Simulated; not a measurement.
# Simulated STM of W(111), part 2 of 3

Aim: Tersoff-Hamann images and vacuum spectra of W(111).

Plane-wave DFT, r2SCAN, built-in PAW (the session's first sound run).

So far, work function, upper face (eV): step 2 (relaxing the slab) 4.21.

**3. Band densities for the images**

This step: plane-wave DFT, r2SCAN, built-in PAW; Tersoff-Hamann images.

In the Tersoff-Hamann model the current follows the density of the states between the Fermi level and the bias, at the tip's place. That density is a faint tail, so the mesh is dense, empty bands are added and converged tightly, and narrow windows give the spectrum.

Contents of input.yaml:

```yaml
crystal:
  lattice:
    - [4.4689148565, 0.0, 0.0]
    - [-2.2344574282, 3.8701937931, 0.0]
    - [0.0, 0.0, 25.2099208279]
  atoms:
    - { symbol: W, position: [0.0, 0.0, 0.3371688494] }
    - { symbol: W, position: [0.6666666667, 0.3333333333, 0.3733535496] }
    - { symbol: W, position: [0.3333333333, 0.6666666667, 0.4095382497] }
    - { symbol: W, position: [0.0, 0.0, 0.4419096348] }
    - { symbol: W, position: [0.6666666667, 0.3333333333, 0.4795220555] }
    - { symbol: W, position: [0.3333333333, 0.6666666667, 0.5184499336] }
    - { symbol: W, position: [0.0, 0.0, 0.5522940238] }
    - { symbol: W, position: [0.6666666667, 0.3333333333, 0.5953445998] }
    - { symbol: W, position: [0.3333333333, 0.6666666667, 0.62287407] }
    - { symbol: W, position: [0.0, 0.0, 0.6513992225] }
kpoints:
  mp_grid: { grid: [18, 18, 1] }
hamiltonian:
  xc: r2scan
scf:
  occupations: { method: fermi_dirac, width: 0.05 }
  convergence: { dr2_threshold: 1.0e-09 }
  n_extra_bands: 22
efield:
  axis: 3
  dipole_correction: true
  ramp_position: 0.97
  ramp_width: 0.06
output:
  band_densities:
    - { e_range: [-0.3, 0] }
    - { e_range: [-1.0, 0] }
    - { e_range: [-2.0, 0] }
    - { e_range: [0, 0.3] }
    - { e_range: [0, 1.0] }
    - { e_range: [0, 2.0] }
    - { e_range: [-2.0, -1.8] }
    - { e_range: [-1.8, -1.6] }
    - { e_range: [-1.6, -1.4] }
    - { e_range: [-1.4, -1.2] }
    - { e_range: [-1.2, -1.0] }
    - { e_range: [-1.0, -0.8] }
    - { e_range: [-0.8, -0.6] }
    - { e_range: [-0.6, -0.4] }
    - { e_range: [-0.4, -0.2] }
    - { e_range: [-0.2, 0.0] }
    - { e_range: [0.0, 0.2] }
    - { e_range: [0.2, 0.4] }
    - { e_range: [0.4, 0.6] }
    - { e_range: [0.6, 0.8] }
    - { e_range: [0.8, 1.0] }
    - { e_range: [1.0, 1.2] }
    - { e_range: [1.2, 1.4] }
    - { e_range: [1.4, 1.6] }
    - { e_range: [1.6, 1.8] }
    - { e_range: [1.8, 2.0] }
  band_residual_tolerance: 0.0001
  dos: { projected: true, e_range: [-5, 4] }
  write_potential: true
  write_density: true
  volumetric_format: npy
```

The run is started by

```bash
dft run input.yaml --threads 4 --pin off --max-ram 6144MiB --backend cpu --events-out ev --progress --plain --runs-dir out
```

Numbers of over 12 decimals in the logs are rounded to 6 here.

The log of the run:

```text
[...]
Crystal: 10 atoms, lattice volume = 436.020 Å³
Basis set: ecut = 500 eV, 11065 PW (Γ), exchange–correlation on 144×144×768 points (64 copies of the dense FFT grid, shifted against one another)
Bands: 92, of which v1, the nominal top of the filled ones, is band 70 counted from 1 (69 counted from 0)
Symmetry: 6 space group operations
[...]
k-points: 37 of 324 (time reversal used)
[...]
SCF iter   1: F=—  HF=-103964.011711 eV  |F-HF|=—  |Δ(HF+E_count)|=         —  Δρ=6.94e-3  dr2=1.61e0  dr2_τ=5.04e-1  ethr=1.77e-3  p=-0.012 e·Å  D=-5.08e-3 V/Å  ΔV_dip=0.13 eV  dr2_dipole=2.01e-1  V_vac-E_F(+/−)=4.49/4.36 eV  ⟨swp⟩=8.6  Hψ=15756  notcnv=0  defer=230
[...]
SCF iter  13: F=-103964.142767 eV  HF=-103964.142767 eV  |F-HF|=1.46e-11  |Δ(HF+E_count)|=  9.75e-10  Δρ=1.23e-7  dr2=2.28e-10  dr2_τ=1.37e-11  ethr=1.00e-12  p=-0.016 e·Å  D=-6.79e-3 V/Å  ΔV_dip=0.17 eV  dr2_dipole=1.20e-11  V_vac-E_F(+/−)=4.22/4.05 eV  ⟨swp⟩=19.1  Hψ=13988  notcnv=0
SCF 1 converged in 13 iterations: F = -103964.142767 eV  dr2 = 2.28e-10
[...]
SCF converged after 13 iterations
Free energy (F): -103964.142767 eV
[...]
Internal energy: -103964.082827 eV  (E = F + TS)
E sigma→0 (E₀):  -103964.112797 eV
Entropy (-TS):   -0.059940 eV (-5.994 meV/atom)
Fermi energy:    5.542509 eV
Dipole field:    D = -0.006789 V/Å  (p = -0.016358 e·Å, saw-weighted, corrected)
Work function:   Φ+ = 4.2187 eV   Φ− = 4.0476 eV
[...]
--- Band table (eV; the first three rows and the last of 37) ---
  k-point 0: bands = [... 66 lower, 4.2605, 4.4644, 4.4644, 4.9866, 5.7944, 6.5042, 7.3633, 7.3633, ... 18 higher]
  k-point 1: bands = [... 66 lower, 4.3395, 4.4660, 4.5326, 5.0153, 5.8073, 6.5183, 7.3205, 7.3222, ... 18 higher]
  k-point 2: bands = [... 66 lower, 4.4798, 4.4819, 4.7162, 5.1036, 5.8448, 6.5566, 7.1475, 7.2058, ... 18 higher]
  k-point 36: bands = [... 66 lower, 4.7052, 4.7274, 4.7322, 4.7524, 5.4079, 6.0750, 6.0963, 6.4777, ... 18 higher]
--- Band densities, each state counted as filled ---
  window                                       electrons  max residual (eV)  cut levels
  e_range: [-0.3, 0]                            2.271605             5.2e-6           0
  e_range: [-1, 0]                              6.938272             5.2e-6           0
  e_range: [-2, 0]                             18.580247             5.2e-6           0
  e_range: [0, 0.3]                             1.950617             2.3e-5           0
  e_range: [0, 1]                               5.845679             3.5e-5           0
  e_range: [0, 2]                              17.790123             3.5e-5           0
  e_range: [-2, -1.8]                           3.611111             3.1e-6           0
  e_range: [-1.8, -1.6]                         2.475309             3.0e-6           0
  e_range: [-1.6, -1.4]                         2.388889             2.6e-6           0
  e_range: [-1.4, -1.2]                         1.086420             3.0e-6           0
  e_range: [-1.2, -1]                           2.080247             3.0e-6           0
  e_range: [-1, -0.8]                           1.185185             3.0e-6           0
  e_range: [-0.8, -0.6]                         0.753086             2.8e-6           0
  e_range: [-0.6, -0.4]                         1.932099             2.6e-6           0
  e_range: [-0.4, -0.2]                         1.555556             3.1e-6           0
  e_range: [-0.2, 0]                            1.512346             5.2e-6           0
  e_range: [0, 0.2]                             1.129630             2.1e-5           0
  e_range: [0.2, 0.4]                           1.728395             2.3e-5           0
  e_range: [0.4, 0.6]                           0.765432             2.9e-5           0
  e_range: [0.6, 0.8]                           1.240741             3.4e-5           0
  e_range: [0.8, 1]                             0.981481             3.5e-5           0
  e_range: [1, 1.2]                             2.246914             3.5e-5           0
  e_range: [1.2, 1.4]                           1.962963             3.4e-5           0
  e_range: [1.4, 1.6]                           2.444444             3.3e-5           0
  e_range: [1.6, 1.8]                           3.061728             3.3e-5           0
  e_range: [1.8, 2]                             2.228395             3.0e-5           0
```

Wall time 77 s (4 threads of Intel Xeon Platinum 8488C (Sapphire Rapids), shared host); peak memory 3.4 GiB.

This step gave:

| Item | Value |
| --- | --- |
| energy at zero smearing | -103964.1128 eV |
| work function, upper face | 4.219 eV |
| work function, lower face | 4.048 eV |
| dipole along the normal | -0.01636 e·Å |
| decay constant at -0.3 V | 1.149 Å⁻¹ |
| decay constant at -1 V | 1.142 Å⁻¹ |
| decay constant at -2 V | 1.173 Å⁻¹ |
| decay constant at +0.3 V | 1.105 Å⁻¹ |
| decay constant at +1 V | 1.058 Å⁻¹ |
| decay constant at +2 V | 1.008 Å⁻¹ |
| step between the vacuum levels | 0.1711 eV |

Tip height over the top atom over a1 and a2. Constant current at the density 1.485e-04 e/Å^3, sample bias +1 V.

Ten even steps from '0' (3.25 Å) to '9' (3.60 Å):
```
999988777777889999
999888777778889999
998888888888889999
888888888888888888
788888888888877777
777888888877766666
677888888776555555
677888887765433345
577888877543222234
677888776432111234
678888765321001235
788888754210001245
788887653210012356
899987653211123567
999987653222235678
999987654333456789
999987655445567899
999987766566778999
```
Columns: a1 from 0 to 0.944; rows upwards: a2 from 0 to 0.944.

Tip height over the top atom over a1 and a2. Constant current at the density 7.219e-04 e/Å^3, sample bias +2 V.

Ten even steps from '0' (3.12 Å) to '9' (3.76 Å):
```
999876543345678999
998765433345678999
887665433456678899
876654333456678888
765543333455677777
554433333445566666
443333333344455554
333333333333333333
333444433332222223
344555443321111123
455665543210000123
566666543210001234
777777653210012356
888887653210123567
899887653211235678
999987653222356789
999987643333467899
999887543334578899
```
Columns: a1 from 0 to 0.944; rows upwards: a2 from 0 to 0.944.

Tip height over the top atom over a1 and a2. Constant current at the density 3.987e-05 e/Å^3, sample bias -0.3 V.

Values in Å, 12 rows by 16 columns, each cell a mean:
```
3.54 3.54 3.54 3.54 3.53 3.53 3.53 3.53 3.53 3.53 3.53 3.53 3.53 3.54 3.54 3.54
3.53 3.54 3.54 3.55 3.56 3.56 3.57 3.57 3.57 3.56 3.55 3.55 3.54 3.53 3.53 3.53
3.52 3.53 3.55 3.57 3.58 3.59 3.60 3.59 3.58 3.57 3.55 3.53 3.52 3.50 3.50 3.50
3.50 3.53 3.56 3.58 3.59 3.60 3.60 3.59 3.57 3.55 3.52 3.50 3.48 3.47 3.47 3.48
3.49 3.53 3.56 3.58 3.60 3.60 3.59 3.57 3.54 3.50 3.47 3.43 3.41 3.41 3.42 3.45
3.49 3.53 3.56 3.58 3.59 3.58 3.56 3.53 3.49 3.45 3.40 3.37 3.36 3.37 3.40 3.44
3.49 3.53 3.55 3.57 3.56 3.55 3.52 3.48 3.42 3.37 3.33 3.31 3.31 3.34 3.39 3.44
3.50 3.53 3.55 3.55 3.54 3.52 3.48 3.43 3.37 3.32 3.29 3.29 3.31 3.35 3.40 3.45
3.51 3.53 3.54 3.53 3.51 3.48 3.44 3.39 3.34 3.31 3.30 3.31 3.34 3.39 3.43 3.48
3.53 3.54 3.54 3.52 3.50 3.47 3.43 3.39 3.36 3.34 3.34 3.36 3.39 3.43 3.47 3.50
3.54 3.54 3.53 3.52 3.50 3.47 3.45 3.43 3.41 3.41 3.42 3.44 3.46 3.49 3.51 3.53
3.54 3.54 3.53 3.52 3.51 3.49 3.48 3.47 3.47 3.47 3.48 3.49 3.50 3.52 3.53 3.54
```
Columns: a1 from 0 to 0.944; rows upwards: a2 from 0 to 0.944.

Tip height over the top atom over a1 and a2. Constant current at the density 2.054e-04 e/Å^3, sample bias -2 V.

Values in Å, 12 rows by 16 columns, each cell a mean:
```
3.54 3.53 3.53 3.52 3.52 3.52 3.51 3.51 3.51 3.51 3.52 3.52 3.52 3.53 3.53 3.54
3.53 3.53 3.53 3.53 3.53 3.53 3.53 3.54 3.53 3.53 3.53 3.53 3.53 3.53 3.53 3.53
3.51 3.52 3.53 3.54 3.54 3.55 3.55 3.55 3.54 3.54 3.53 3.52 3.51 3.51 3.50 3.51
3.50 3.51 3.53 3.54 3.55 3.56 3.56 3.55 3.54 3.53 3.51 3.50 3.49 3.48 3.48 3.49
3.49 3.51 3.53 3.54 3.55 3.55 3.55 3.54 3.52 3.50 3.48 3.46 3.45 3.45 3.46 3.47
3.49 3.51 3.53 3.54 3.55 3.54 3.53 3.52 3.49 3.47 3.45 3.43 3.42 3.43 3.44 3.46
3.49 3.51 3.53 3.54 3.53 3.52 3.51 3.48 3.46 3.43 3.41 3.40 3.40 3.42 3.44 3.46
3.50 3.52 3.53 3.53 3.52 3.51 3.49 3.46 3.43 3.41 3.40 3.39 3.40 3.42 3.44 3.47
3.51 3.52 3.53 3.52 3.51 3.49 3.47 3.44 3.42 3.40 3.40 3.40 3.42 3.44 3.46 3.49
3.52 3.53 3.53 3.52 3.50 3.48 3.46 3.44 3.42 3.42 3.42 3.43 3.44 3.46 3.48 3.50
3.53 3.54 3.53 3.52 3.50 3.49 3.47 3.46 3.45 3.45 3.45 3.46 3.48 3.49 3.51 3.53
3.54 3.54 3.53 3.52 3.51 3.50 3.49 3.48 3.48 3.48 3.49 3.49 3.50 3.52 3.53 3.54
```
Columns: a1 from 0 to 0.944; rows upwards: a2 from 0 to 0.944.

Density over a1 and a2. Constant height 3.5 Å over the top atom, sample bias -1 V.

Values in units of 1e-4 e/Å³, 12 rows by 16 columns, each cell a mean:
```
1.6 1.6 1.6 1.6 1.6 1.6 1.7 1.7 1.7 1.7 1.6 1.6 1.6 1.6 1.6 1.6
1.6 1.6 1.6 1.7 1.7 1.7 1.8 1.8 1.7 1.7 1.7 1.6 1.6 1.6 1.5 1.5
1.6 1.6 1.7 1.7 1.8 1.8 1.8 1.8 1.8 1.7 1.7 1.6 1.6 1.5 1.5 1.5
1.6 1.6 1.7 1.8 1.8 1.9 1.9 1.8 1.8 1.7 1.6 1.5 1.5 1.5 1.5 1.5
1.6 1.7 1.7 1.8 1.8 1.9 1.8 1.8 1.7 1.6 1.5 1.4 1.4 1.4 1.4 1.5
1.6 1.7 1.7 1.8 1.8 1.8 1.7 1.7 1.6 1.5 1.4 1.3 1.3 1.3 1.4 1.5
1.6 1.6 1.7 1.7 1.7 1.7 1.6 1.5 1.4 1.4 1.3 1.3 1.3 1.3 1.4 1.5
1.6 1.6 1.7 1.7 1.6 1.6 1.5 1.4 1.3 1.3 1.3 1.2 1.3 1.3 1.4 1.5
1.6 1.6 1.6 1.6 1.6 1.5 1.4 1.4 1.3 1.3 1.3 1.3 1.3 1.4 1.4 1.5
1.6 1.6 1.6 1.5 1.5 1.5 1.4 1.4 1.3 1.3 1.3 1.3 1.4 1.4 1.5 1.5
1.6 1.6 1.5 1.5 1.5 1.5 1.4 1.4 1.4 1.4 1.4 1.4 1.5 1.5 1.5 1.5
1.6 1.6 1.5 1.5 1.5 1.5 1.5 1.5 1.5 1.5 1.5 1.5 1.5 1.5 1.5 1.6
```
Columns: a1 from 0 to 0.944; rows upwards: a2 from 0 to 0.944.

Table of local density of states 4 A over the top atom by energy, zero at the Fermi level; values in e/(Å³ eV):

| energy (eV) | mean over the cell | over W (atom 10) |
| --- | --- | --- |
| -1.90 | 1.0e-5 | 1.7e-5 |
| -1.70 | 8.3e-6 | 9.5e-6 |
| -1.50 | 1.6e-5 | 1.9e-5 |
| -1.30 | 1.8e-5 | 2.2e-5 |
| -1.10 | 1.7e-5 | 2.1e-5 |
| -0.90 | 1.6e-5 | 1.5e-5 |
| -0.70 | 2.0e-5 | 1.9e-5 |
| -0.50 | 1.0e-4 | 9.8e-5 |
| -0.30 | 6.6e-5 | 6.5e-5 |
| -0.10 | 4.2e-5 | 4.4e-5 |
| 0.10 | 4.3e-5 | 4.4e-5 |
| 0.30 | 8.7e-5 | 7.9e-5 |
| 0.50 | 3.2e-5 | 4.7e-5 |
| 0.70 | 3.5e-5 | 5.3e-5 |
| 0.90 | 6.2e-5 | 8.0e-5 |
| 1.10 | 4.5e-4 | 7.1e-4 |
| 1.30 | 1.9e-4 | 3.6e-4 |
| 1.50 | 9.1e-5 | 1.9e-4 |
| 1.70 | 1.4e-4 | 3.0e-4 |
| 1.90 | 1.8e-4 | 2.6e-4 |

States from -1 to 0 eV. Table of planar mean of the window's density by height over the top atom:

| height over the top atom (Å) | planar mean of the window's density (e/Å³) |
| --- | --- |
| 1.50 | 0.00997 |
| 1.75 | 0.00631 |
| 2.00 | 0.00388 |
| 2.25 | 0.00234 |
| 2.50 | 0.00139 |
| 2.75 | 8.2e-4 |
| 3.00 | 4.7e-4 |
| 3.25 | 2.7e-4 |
| 3.50 | 1.6e-4 |
| 3.75 | 8.8e-5 |
| 4.00 | 5.0e-5 |
| 4.25 | 2.8e-5 |
| 4.50 | 1.6e-5 |
| 4.75 | 8.8e-6 |
| 5.00 | 4.9e-6 |
| 5.25 | 2.8e-6 |
| 5.50 | 1.5e-6 |
| 5.75 | 8.6e-7 |
| 6.00 | 4.8e-7 |
| 6.25 | 2.7e-7 |
| 6.50 | 1.5e-7 |
| 6.75 | 8.3e-8 |
| 7.00 | 4.6e-8 |

Projected DOS per atom over height of the atomic layer and energy from the Fermi level. Layers: W W W W W W W W W W from below.

Ten even steps from '0' (0.17 states/eV) to '9' (2.21 states/eV), each cell a mean:
```
4968766574
3442484233
2234355433
7348445536
9344234527
9553432547
6232331427
1210210110
2130200212
5331101323
6221102334
5100000022
8312112136
8644433355
7655544579
4543443645
4632683253
4688687664
0123324222
2233112222
1233223443
1446435442
```
Columns: height of the atomic layer (Å) from 8.5 to 16.4 (not evenly spaced); rows upwards: energy from the Fermi level (eV) from -4.97 to 3.64.

Band density in the ca plane at fractional y = 0.000, with atoms of W within 0.2 Å of it.

Ten steps, logarithmic in the rise over the least value, from '0' (0.000 Å⁻³) to '9' (0.088 Å⁻³), each cell a mean:
```
01235689899865666654335665457888875321000000
01234678888643466544445665346788764321000000
01134567776543455444444554345666543211000000
01123456666544444344444333345555443210000000
01123455666555443345543333455554433210000000
01123455666655543345543223455554432210000000
01123455666555443345543233455554433210000000
01123456666544444344543333445555433210000000
01124566666544455444444443345665543211000000
01234567887543466544445554345677654321000000
01234688999754566644445665456888765321000000
01235789889865666654335555457877875321000000
```
Columns run along c (16.0 Å, from fractional 0.22 to 0.85 of the cell), rows up along a (4.5 Å). Atoms in or near the plane, at fractional coordinates: W at (0.34, 0.00), W at (0.44, 0.00), W at (0.55, 0.00), W at (0.65, 0.00).

Band density in the ca plane at fractional y = 0.000, with atoms of W within 0.2 Å of it.

Values in Å⁻³, 7 rows by 16 columns, each cell a mean:
```
0.00 0.02 0.11 0.17 0.05 0.04 0.04 0.02 0.05 0.03 0.08 0.11 0.03 0.00 0.00 0.00
0.00 0.01 0.05 0.09 0.02 0.03 0.02 0.02 0.03 0.02 0.04 0.06 0.02 0.00 0.00 0.00
0.00 0.01 0.03 0.04 0.03 0.02 0.02 0.02 0.01 0.02 0.03 0.04 0.01 0.00 0.00 0.00
0.00 0.01 0.02 0.04 0.03 0.02 0.02 0.03 0.01 0.02 0.03 0.03 0.01 0.00 0.00 0.00
0.00 0.01 0.03 0.05 0.02 0.02 0.02 0.02 0.02 0.02 0.03 0.04 0.01 0.00 0.00 0.00
0.00 0.01 0.06 0.12 0.03 0.03 0.03 0.02 0.04 0.02 0.05 0.08 0.02 0.00 0.00 0.00
0.00 0.02 0.13 0.17 0.07 0.05 0.04 0.02 0.05 0.04 0.10 0.11 0.04 0.00 0.00 0.00
```
Columns run along c (16.0 Å, from fractional 0.22 to 0.85 of the cell), rows up along a (4.5 Å). Atoms in or near the plane, at fractional coordinates: W at (0.34, 0.00), W at (0.44, 0.00), W at (0.55, 0.00), W at (0.65, 0.00).

Band density in the ca plane at fractional y = 0.000, with atoms of W within 0.2 Å of it.

Values in Å⁻³, 7 rows by 16 columns, each cell a mean:
```
0.00 0.03 0.26 0.38 0.18 0.16 0.15 0.07 0.18 0.15 0.24 0.30 0.09 0.01 0.00 0.00
0.00 0.01 0.09 0.22 0.07 0.08 0.08 0.06 0.10 0.06 0.11 0.15 0.03 0.00 0.00 0.00
0.00 0.01 0.05 0.10 0.08 0.05 0.06 0.07 0.05 0.05 0.09 0.07 0.02 0.00 0.00 0.00
0.00 0.01 0.04 0.08 0.10 0.05 0.05 0.08 0.04 0.06 0.10 0.06 0.02 0.00 0.00 0.00
0.00 0.01 0.05 0.12 0.07 0.06 0.06 0.06 0.06 0.05 0.09 0.09 0.02 0.00 0.00 0.00
0.00 0.02 0.13 0.29 0.09 0.11 0.10 0.06 0.12 0.07 0.13 0.21 0.04 0.01 0.00 0.00
0.00 0.03 0.33 0.38 0.23 0.17 0.17 0.08 0.19 0.18 0.29 0.31 0.12 0.01 0.00 0.00
```
Columns run along c (16.0 Å, from fractional 0.22 to 0.85 of the cell), rows up along a (4.5 Å). Atoms in or near the plane, at fractional coordinates: W at (0.34, 0.00), W at (0.44, 0.00), W at (0.55, 0.00), W at (0.65, 0.00).

By hand: a state at energy E under a flat barrier decays with κ = 0.512 √(barrier in eV) Å⁻¹. For the window at +0.3 V the mean barrier is 4.22 − (+0.15) = 4.07 eV, so κ = 1.03 Å⁻¹ for states at the zone centre; the fit gives 1.10 Å⁻¹. It is larger, as for states with momentum along the surface, which decay faster.

Over the biases and setpoints the corrugation runs from 0.17 to 0.64 Å.

**4. Varying the input**

A run with a changed input: it repeats the earlier run that gave the images with kpoints.mp_grid.grid from [18, 18, 1] to [4, 4, 1]; its output block differs too.

input.yaml, the sections that differ from step 3:

```yaml
kpoints:
  mp_grid: { grid: [4, 4, 1] }
output:
  band_densities: [{ e_range: [-1.0, 0] }, { e_range: [0, 1.0] }]
  write_potential: true
  write_density: true
  volumetric_format: npy
# crystal, hamiltonian, scf, efield: as in step 3
```

The log of the run:

```text
[...]
Crystal: 10 atoms, lattice volume = 436.020 Å³
Basis set: ecut = 500 eV, 11065 PW (Γ), exchange–correlation on 144×144×768 points (64 copies of the dense FFT grid, shifted against one another)
Bands: 92, of which v1, the nominal top of the filled ones, is band 70 counted from 1 (69 counted from 0)
Symmetry: 6 space group operations
[...]
k-points: 4 of 16 (time reversal used)
[...]
SCF iter   1: F=—  HF=-103963.959695 eV  |F-HF|=—  |Δ(HF+E_count)|=         —  Δρ=7.08e-3  dr2=1.79e0  dr2_τ=5.08e-1  ethr=1.77e-3  p=-0.012 e·Å  D=-5.08e-3 V/Å  ΔV_dip=0.13 eV  dr2_dipole=2.61e-1  V_vac-E_F(+/−)=4.47/4.34 eV  ⟨swp⟩=9.0  Hψ=1728  notcnv=0  defer=21
[...]
SCF iter  12: F=-103964.084711 eV  HF=-103964.084711 eV  |F-HF|=2.04e-10  |Δ(HF+E_count)|=   1.57e-9  Δρ=1.99e-7  dr2=5.94e-10  dr2_τ=2.88e-11  ethr=1.00e-12  p=-0.023 e·Å  D=-9.49e-3 V/Å  ΔV_dip=0.24 eV  dr2_dipole=1.41e-12  V_vac-E_F(+/−)=4.17/3.93 eV  ⟨swp⟩=12.8  Hψ=1385  notcnv=0
SCF 1 converged in 12 iterations: F = -103964.084711 eV  dr2 = 5.94e-10
[...]
SCF converged after 12 iterations
Free energy (F): -103964.084711 eV
[...]
Internal energy: -103964.014077 eV  (E = F + TS)
E sigma→0 (E₀):  -103964.049394 eV
Entropy (-TS):   -0.070634 eV (-7.063 meV/atom)
Fermi energy:    5.603232 eV
Dipole field:    D = -0.009485 V/Å  (p = -0.022855 e·Å, saw-weighted, corrected)
Work function:   Φ+ = 4.1714 eV   Φ− = 3.9323 eV
[...]
--- Band table (eV) ---
  k-point 0: bands = [... 66 lower, 4.2872, 4.4913, 4.4913, 5.0018, 5.8148, 6.5171, 7.3731, 7.3731, ... 18 higher]
  k-point 1: bands = [... 66 lower, 4.8901, 4.9913, 5.1368, 5.6590, 5.8038, 6.3032, 6.4626, 6.7316, ... 18 higher]
  k-point 2: bands = [... 66 lower, 4.3695, 5.1667, 5.3448, 5.4590, 5.6288, 5.9192, 6.2090, 7.0354, ... 18 higher]
  k-point 3: bands = [... 66 lower, 4.5597, 4.8968, 5.1511, 5.3604, 5.5879, 5.8619, 6.1587, 6.4892, ... 18 higher]
--- Band densities, each state counted as filled ---
  window                                       electrons  max residual (eV)  cut levels
  e_range: [-1, 0]                              6.500000             1.9e-6           0
  e_range: [0, 1]                               6.625000             3.1e-4           0
```

Elapsed: 11 s, on 4 threads; peak memory 1.8 GiB.

| quantity | this run | earlier run | difference |
| --- | --- | --- | --- |
| work function, upper face (eV) | 4.171 | 4.219 | -0.047 |
| work function, lower face (eV) | 3.932 | 4.048 | -0.12 |
| dipole along the normal (e·Å) | -0.02285 | -0.01636 | -0.0065 |
| decay constant at -1 V (Å⁻¹) | 1.162 | 1.142 | 0.021 |
| corrugation at -1 V, setpoint from 3.5 Å (Å) | 0.2178 | 0.1915 | 0.026 |
| decay constant at +1 V (Å⁻¹) | 1.024 | 1.058 | -0.034 |
| corrugation at +1 V, setpoint from 3.5 Å (Å) | 0.2718 | 0.3419 | -0.070 |

What moves beyond 0.01 in its unit (for the dipole 0.5 % and 5e-5 e·Å, for corrugations under 0.1 Å a tenth of their size): dipole along the normal (-0.0065 e·Å), work function, lower face (-0.115 eV), corrugation at +1 V, setpoint from 3.5 Å (-0.0701 Å), work function, upper face (-0.0474 eV) and decay constant at +1 V (-0.0336 Å⁻¹), among others.

The change shows in the results, which are not taken further.

[end of part 2 of 3]

[Logs are printed without paths, hosts, clocks, repeated set-up lines and the standing remarks that a program may print on its own settings, such as how far it seeks lower states.]

[Hosts, paths, dates, database ids (printed as entryN), source tags and the programs' standing remarks are cut or masked in the printed files.]
